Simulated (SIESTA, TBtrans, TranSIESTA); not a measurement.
# Green-function transport: CO in line between two Pb chains (relaxed at zero bias, lead layers held), part 2 of 5

Aim: the current through CO in line between two Pb chains (relaxed at zero bias, lead layers held) as the bias grows, with the potential solved under bias. The current runs along the third cell vector; the first and last atoms are layers of the leads.

SIESTA 5.4.2, TranSIESTA 5.4.2 and TBtrans 5.4.2; PBE, numerical atomic orbitals (DZP), PseudoDojo norm-conserving files converted to PSML; Green functions with half-infinite leads (the session's first sound run).

So far. Step 2 (Relaxing the channel): The path lists 21 of the run's 22 geometries; the energy of the last one is missing from the table. From the first geometry to the last the energy changes by -1.19 eV. Step 3 (The electrode): SIESTA lists orbital radii in bohr. The longest on the lead's atoms, 7.64 bohr, is 4.04 Å, so two such orbitals overlap up to 8.09 Å; the nearest atoms of layers two apart are 11.60 Å apart.

**4. The junction at zero bias, case first run**

This step: PBE, numerical atomic orbitals (DZP), PseudoDojo norm-conserving files converted to PSML; open system by non-equilibrium Green functions (TranSIESTA 5.4.2).

System of this step: CO in line between two Pb chains as built, then relaxed. The cell holds 12 atoms: 10 Pb, 1 C and 1 O. Its edges and angles: a = 9.000 Å, b = 9.000 Å, c = 31.290 Å, α = 90.0°, β = 90.0°, γ = 90.0°. Regions: left electrode layer, 3 atoms (3 Pb); scattering region, 6 atoms (4 Pb, 1 C and 1 O); right electrode layer, 3 atoms (3 Pb). Vacuum lies along a and b. The structure's axis is c.

Now the junction itself. A periodic cycle gives a start, then the density is found from Green functions with open boundaries, summed on a complex contour that starts below the deepest valence shell.

DEV.fdf

```
SystemLabel DEV
NumberOfAtoms 12
NumberOfSpecies 3
%block ChemicalSpeciesLabel
  1 82 Pb
  2 6 C
  3 8 O
%endblock ChemicalSpeciesLabel
LatticeConstant 1.0 Ang
%block LatticeVectors
  9.000000 0.000000 0.000000
  0.000000 9.000000 0.000000
  0.000000 0.000000 31.290300
%endblock LatticeVectors
AtomicCoordinatesFormat Ang
%block AtomicCoordinatesAndAtomicSpecies
  4.500000 4.500000 1.450000 1
  4.500000 4.500000 4.350000 1
  4.500000 4.500000 7.250000 1
  4.500000 4.500000 10.042109 1
  4.500000 4.500000 12.820697 1
  4.500000 4.500000 14.978481 2
  4.500000 4.500000 16.174334 3
  4.500000 4.500000 18.578396 1
  4.500000 4.500000 21.320671 1
  4.500000 4.500000 24.040300 1
  4.500000 4.500000 26.940300 1
  4.500000 4.500000 29.840300 1
%endblock AtomicCoordinatesAndAtomicSpecies
XC.Functional GGA
XC.Authors PBE
PAO.BasisSize DZP
PAO.EnergyShift 0.01 Ry
PAO.SplitNorm 0.15
Mesh.Cutoff 300 Ry
ElectronicTemperature 300 K
Spin non-polarized
MaxSCFIterations 200
SCF.MustConverge true
SCF.DM.Tolerance 0.002
SCF.H.Tolerance 0.03 eV
TS.SCF.DM.Tolerance 0.0001
TS.SCF.H.Tolerance 2.205e-04 Ry
SCF.Mixer.Method Pulay
SCF.Mixer.Weight 0.1
SCF.Mixer.History 10
WriteMullikenPop 1
%block kgrid.MonkhorstPack
  1 0 0 0.0
  0 1 0 0.0
  0 0 5 0.0
%endblock kgrid.MonkhorstPack
%block TS.Elecs
  Left
  Right
%endblock TS.Elecs
%block TS.Elec.Left
  HS ELEC.TSHS
  DM-init bulk
  chemical-potential Left
  semi-inf-direction -A3
  electrode-position 1
  bulk true
  Eta 0.0001 eV
  Out-of-core true
  tbt.Out-of-core false
%endblock TS.Elec.Left
%block TS.Elec.Right
  HS ELEC.TSHS
  DM-init bulk
  chemical-potential Right
  semi-inf-direction +A3
  electrode-position end -1
  bulk true
  Eta 0.0001 eV
  Out-of-core true
  tbt.Out-of-core false
%endblock TS.Elec.Right
%block TS.ChemPots
  Left
  Right
%endblock TS.ChemPots
%block TS.ChemPot.Left
  mu V/2
  contour.eq
    begin
      C-Left
      T-Left
    end
%endblock TS.ChemPot.Left
%block TS.Contour.C-Left
  part circle
  from -40.0 eV + V/2 to -10 kT + V/2
  points 25
  method g-legendre
%endblock TS.Contour.C-Left
%block TS.Contour.T-Left
  part tail
  from prev to inf
  points 10
  method g-fermi
%endblock TS.Contour.T-Left
%block TS.ChemPot.Right
  mu -V/2
  contour.eq
    begin
      C-Right
      T-Right
    end
%endblock TS.ChemPot.Right
%block TS.Contour.C-Right
  part circle
  from -40.0 eV - V/2 to -10 kT - V/2
  points 25
  method g-legendre
%endblock TS.Contour.C-Right
%block TS.Contour.T-Right
  part tail
  from prev to inf
  points 10
  method g-fermi
%endblock TS.Contour.T-Right
TS.Elecs.Neglect.Principal true
TS.Contours.Eq.Pole 2.5 eV
%block TS.Contours.nEq
  neq
%endblock TS.Contours.nEq
%block TS.Contour.nEq.neq
  part line
  from -|V|/2 - 5 kT to |V|/2 + 5 kT
  delta 0.02 eV
  method mid-rule
%endblock TS.Contour.nEq.neq
SaveElectrostaticPotential true
DM.UseSaveDM true
SolutionMethod transiesta
TS.Voltage 0 eV
TS.SCF.dQ.Converge false
TS.Contours.nEq.Eta 0.005 eV
```

Launch:

```
> OMP_NUM_THREADS=1 mpirun -n 4 siesta DEV.fdf > main.scf0.out
```

What it wrote:

```text
[set-up: chosen lines alone; mixer, timer, moment and ruler lines and repeats of a warning are left out throughout]
                           *  WELCOME TO SIESTA  *
reinit: Reading from file DEV.fdf
reinit: System Label: DEV
Semicore shell(s) with 10 electrons included in the valence for Pb
# WARNING: This information might be incomplete!
siesta: System type = chain
initatomlists: Number of atoms, orbitals, and projectors:     12   206   201
redata: Spin configuration                          = none
redata: Mesh Cutoff                                 =   300.0000 Ry
redata: Max. number of SCF Iter                     =      200
Total number of electrons:   150.000000
siesta: k-grid: Number of k-points = 3
ts: Voltage                                         =    0.0000 Volts
ts: Electronic temperature                          =  300.000000 K
ts: Solution method                                 =    BTD
ts:           >> Electrodes <<
ts: >> Left
ts:   Semi-infinite direction for electrode         = negative wrt. E3
ts:   Chemical shift                                =    0.000000 eV
ts:   Electronic temperature                        =  300.000000 K
ts:   Bulk H, S in electrode region                 =    T
ts: >> Right
ts:   Semi-infinite direction for electrode         = positive wrt. E3
ts:   Chemical shift                                =    0.000000 eV
ts:   Electronic temperature                        =  300.000000 K
ts:   Bulk H, S in electrode region                 =    T
ts:            >> Residual contour <<
ts:    Number of poles                              =   16
ts:          >> Equilibrium contour <<
 Left principal cell is perfect!
 Right principal cell is perfect!
Attempting to read DM, EDM from TSDE file... Failed...
Attempting to read DM from file... Failed...
transiesta: Initialization run using siesta
InitMesh: MESH = 96 x 96 x 360 = 3317760
InitMesh: Mesh cutoff (required, used) =   300.000   314.456 Ry
[...]
iscf     Eharris(eV)        E_KS(eV)     FreeEng(eV)     dDmax    Ef(eV) dHmax(eV)
   scf:    1   -19731.881799   -19731.351830   -19731.355175  0.928975 -3.310454 12.735781
   scf:    2   -19698.953665   -19726.426097   -19726.429072  0.277082 -3.125199 20.041574
   scf:    3   -19738.363924   -19736.010024   -19736.016510  0.184122 -3.346374  4.430903
   scf:    4   -19736.742511   -19736.437890   -19736.447361  0.054928 -3.408687  3.556025
   scf:    5   -19736.781560   -19736.645130   -19736.657246  0.055059 -3.520749  3.303749
   scf:    6   -19736.645874   -19736.696114   -19736.709342  0.026344 -3.614097  3.044632
   scf:    7   -19736.932041   -19736.916279   -19736.929021  0.046567 -3.750630  1.310516
   scf:    8   -19736.967625   -19736.956823   -19736.969106  0.023274 -3.821076  0.448959
   scf:    9   -19736.959569   -19736.962430   -19736.974605  0.011718 -3.834401  0.156518
   scf:   10   -19736.964431   -19736.963678   -19736.975919  0.002118 -3.832932  0.101581
   scf:   11   -19736.963202   -19736.963863   -19736.976218  0.002848 -3.827325  0.061473
   scf:   12   -19736.964145   -19736.964161   -19736.976458  0.001492 -3.821692  0.061007
   scf:   13   -19736.964415   -19736.964312   -19736.976560  0.000667 -3.815646  0.012181
SCF Convergence by DM+H criterion
max |DM_out - DM_in|         :     0.0006672437
max |H_out - H_in|      (eV) :     0.0121806876
SCF cycle converged after 13 iterations
[...]
*  WELCOME TO TRANSIESTA  *
[...]
transiesta: Initializing bulk DM in electrodes.
[...]
transiesta: Charge distribution, target =    150.00000
Total charge                  [Q]  :    150.01598
Device                        [D]  :     64.96493
Left                          [E1] :    41.09256
Left                 / device [C1] :     0.93059
Right                         [E2] :    41.09256
Right                / device [C2] :     1.02789
Other                         [O]  :      0.90744
Excess charge                [dQ]  :  1.59753E-02
ts-q:         D        E1        C1        E2        C2         dQ
ts-q:    65.841    41.093     1.056    41.093     1.104  0.109E+01
[...]
iscf     Eharris(eV)        E_KS(eV)     FreeEng(eV)     dDmax    Ef(eV) dHmax(eV)
ts-scf:    1   -23035.246698   -23030.180127   -23030.180127  0.301361 -3.815646  5.440295
ts-q:    63.874    41.093     0.910    41.093     0.907 -0.122E+01
ts-scf:    2   -22989.382910   -23015.833054   -23015.833054  0.234732 -3.815646  9.151451
ts-q:    65.413    41.093     0.933    41.093     0.989  0.427E+00
ts-scf:    3   -23029.807321   -23025.572311   -23025.572311  0.210119 -3.815646  3.086457
ts-q:    65.171    41.093     0.932    41.093     0.971  0.167E+00
ts-scf:    4   -23023.327497   -23024.515837   -23024.515837  0.029618 -3.815646  0.874770
ts-q:    65.101    41.093     0.927    41.093     0.953  0.732E-01
ts-scf:    5   -23023.143566   -23023.841719   -23023.841719  0.023612 -3.815646  0.327542
ts-q:    65.078    41.093     0.918    41.093     0.951  0.386E-01
ts-scf:    6   -23023.258538   -23023.552417   -23023.552417  0.009261 -3.815646  0.168806
ts-q:    65.095    41.093     0.916    41.093     0.949  0.527E-01
ts-scf:    7   -23023.433201   -23023.492943   -23023.492943  0.010842 -3.815646  0.084158
ts-q:    65.108    41.093     0.914    41.093     0.947  0.623E-01
ts-scf:    8   -23023.289825   -23023.391740   -23023.391740  0.015489 -3.815646  0.084885
ts-q:    65.099    41.093     0.919    41.093     0.957  0.677E-01
ts-scf:    9   -23023.651796   -23023.522405   -23023.522405  0.014981 -3.815646  0.110230
ts-q:    65.096    41.093     0.908    41.093     0.937  0.334E-01
ts-scf:   10   -23022.550622   -23023.040539   -23023.040539  0.023690 -3.815646  0.274477
ts-q:    65.126    41.093     0.916    41.093     0.954  0.880E-01
ts-scf:   11   -23024.034171   -23023.541325   -23023.541325  0.018913 -3.815646  0.212751
ts-q:    65.109    41.093     0.915    41.093     0.951  0.678E-01
ts-scf:   12   -23023.299417   -23023.420872   -23023.420872  0.003366 -3.815646  0.059572
ts-q:    65.102    41.093     0.915    41.093     0.951  0.605E-01
ts-scf:   13   -23023.359931   -23023.390564   -23023.390564  0.001223 -3.815646  0.009288
ts-q:    65.102    41.093     0.915    41.093     0.950  0.603E-01
ts-scf:   14   -23023.380536   -23023.385554   -23023.385554  0.000326 -3.815646  0.001823
ts-q:    65.103    41.093     0.915    41.093     0.950  0.602E-01
ts-scf:   15   -23023.383104   -23023.384330   -23023.384330  0.000062 -3.815646  0.000569
SCF Convergence by DM+H criterion
max |DM_out - DM_in|         :     0.0000621878
max |H_out - H_in|      (eV) :     0.0005686437
     Q(TS) - Q(dev)          :     0.0602234575
SCF cycle converged after 15 iterations
[...]
siesta: E_KS(eV) =           -19738.6276
[...]
Max    0.830143    constrained
[...]
Max    0.830143    constrained
[...]
transiesta: Charge distribution, target =    150.00000
Total charge                  [Q]  :    150.06022
Device                        [D]  :     65.10252
Left                          [E1] :    41.09256
Left                 / device [C1] :     0.91510
Right                         [E2] :    41.09256
Right                / device [C2] :     0.95004
Other                         [O]  :      0.90744
Excess charge                [dQ]  :  6.02235E-02
[...]
siesta: Final energy (eV):
siesta:  Band Struct. =   -2525.246343
siesta:       Kinetic =    9799.361934
siesta:       Hartree =   12675.425589
siesta:         Edftu =       0.000000
siesta:       Eso     =       0.000000
siesta:    Ext. field =       0.000000
siesta:         Exch. =   -5248.347285
siesta:         Corr. =    -352.244735
siesta:     Bulk bias =       0.000000
siesta:   Exch.-corr. =   -5600.592019
siesta:  Ion-electron =  -34409.218856
siesta:       Ion-ion =   -2203.604295
siesta:       Ekinion =       0.000000
siesta: D3 dispersion =       0.000000
siesta:         Total =  -19738.627646
ts:         E-dN  =       0.000000
ts:     Band Stru =   -1109.442545
ts:       Kinetic =    4166.291953
ts:      Ion-elec =  -32060.905559
ts:         Total =  -23023.384330
siesta:         Fermi =      -3.815646
siesta: Atomic forces (eV/Ang):
siesta:      1    0.000000   -0.000000   -0.009075
siesta:      2   -0.000000   -0.000000   -0.273010
siesta:      3   -0.000000    0.000000   -0.117960
siesta:      4    0.000000   -0.000000   -0.600730
siesta:      5   -0.000000    0.000000   -0.211449
siesta:      6   -0.000000    0.000000    0.434628
siesta:      7    0.000000    0.000000   -0.337071
siesta:      8   -0.000000   -0.000000    0.103614
siesta:      9   -0.000000    0.000000    0.830143
siesta:     10    0.000000    0.000000   -0.173962
siesta:     11    0.000000    0.000000    0.322333
siesta:     12    0.000000    0.000000    0.026302
siesta: ----------------------------------------
siesta:    Tot    0.000000    0.000000   -0.006236
[...]
WARNING: BASIS_ENTHALPY and BASIS_HARRIS_ENTHALPY files are deprecated. They will be removed in future releases.
[...]
Mulliken Atomic Populations:
Atom #   charge [q] valence [e]  Species
     1    -0.000000   14.000000  Pb
     2     0.002460   13.997540  Pb
     3    -0.006287   14.006287  Pb
     4    -0.091100   14.091100  Pb
     5     0.048244   13.951756  Pb
     6    -0.234803    4.234803  C
     7     0.216682    5.783318  O
     8     0.165486   13.834514  Pb
     9    -0.139604   14.139604  Pb
    10    -0.024479   14.024479  Pb
    11     0.003179   13.996821  Pb
    12     0.000000   14.000000  Pb
--------------------
 Total    -0.060223
[...]
dhscf: Vacuum level (max, mean) =    0.150245    0.022349 eV
[...]
Job completed
Job completed
```

It took 25 s on 4 MPI ranks of Arm Neoverse V2, shared host; peak memory 1.3 GiB.

This step gave:

```
orbitals                         : 206
excess charge of the open region : 0.0602 e
```

The open region is not held to a fixed charge; it ends 0.060 electron over neutrality, which can shift levels. The largest force on an atom between the electrode layers and over 3 Å from them is 0.43 eV/Å.

[end of part 2 of 5]

[Logs are printed without paths, hosts, clocks, repeated set-up lines and the standing remarks that a program may print on its own settings, such as how far it seeks lower states.]

[Hosts, paths, dates, database ids (printed as entryN), source tags and the programs' standing remarks are cut or masked in the printed files.]

[The hand estimate by Mott's formula is printed only where it lies within 25 % of the full integral.]
